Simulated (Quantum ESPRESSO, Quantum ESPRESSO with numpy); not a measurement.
Records of electronic-structure calculations.

## ZnO (2H polytype, cell built by hand): band edges, effective masses and transport

Symmetry: P6_3mc, No. 186, hexagonal system. Conventional cell: a = 3.231 Å, b = 3.231 Å, c = 5.213 Å, α = 90.00°, β = 90.00°, γ = 120.00°. Nearest to Zn lie 4 O at 1.97 to 1.98 Å. Nearest to O lie 4 Zn at 1.97 to 1.98 Å. Farther neighbours and most contacts between anions are not listed.

```
CELL_PARAMETERS angstrom
3.23097 0.00000 0.00000
-1.61549 2.79810 0.00000
0.00000 0.00000 5.21346
ATOMIC_POSITIONS crystal
Zn 0.33333 0.66667 0.99797
Zn 0.66667 0.33333 0.49797
O 0.33333 0.66667 0.37703
O 0.66667 0.33333 0.87703
```

```yaml
method: DFT PBEsol, scalar-relativistic, plane waves, GBRV ultrasoft pseudopotentials
program: Quantum ESPRESSO 7.5 and Quantum ESPRESSO with numpy post-processing
settings_of_one_run: cutoff 45 Ry, 9×9×4 k-mesh, fixed occupations, SCF threshold 1.00e-11 Ry
cost: 6 runs, 3.6 min in all on 4 MPI ranks of Intel Xeon at 2.70GHz, shared host (the runs of this entry)
notes: Semilocal functionals usually give gaps that are too small, and light masses that are too light along with them. The cell was built by hand with ideal stacking and relaxed free-standing, without a substrate.
gap: 0.723 eV, direct
valence_band_maximum: Γ
conduction_band_minimum: Γ
electron_masses_m: 0.134, 0.134, 0.137
hole_masses_along_100_from_the_top_branch_down_m: 2.57, 0.148, 2.35
hole_masses_along_001_from_the_top_branch_down_m: 2.85, 2.85, 0.15
seebeck_coefficient_at_300_k_p_type_1e19_cm_minus3_x_y_z: 434, 434, 445 µV/K
```

ZnO (2H polytype, cell built by hand) has a direct gap of 0.72 eV at this level, from Γ to Γ, with conductivity masses of 0.14 mₑ (from the curvature) for electrons and 2.0 mₑ (thermal average) for holes. The conduction valley is nearly isotropic.

[Launcher and loader lines and one remark on files are left out of these logs.]

[Logs are printed without paths, hosts, clocks, repeated set-up lines and the standing remarks that a program may print on its own settings, such as how far it seeks lower states.]

[Hosts, paths, dates, database ids (printed as entryN), source tags and the programs' standing remarks are cut or masked in the printed files.]
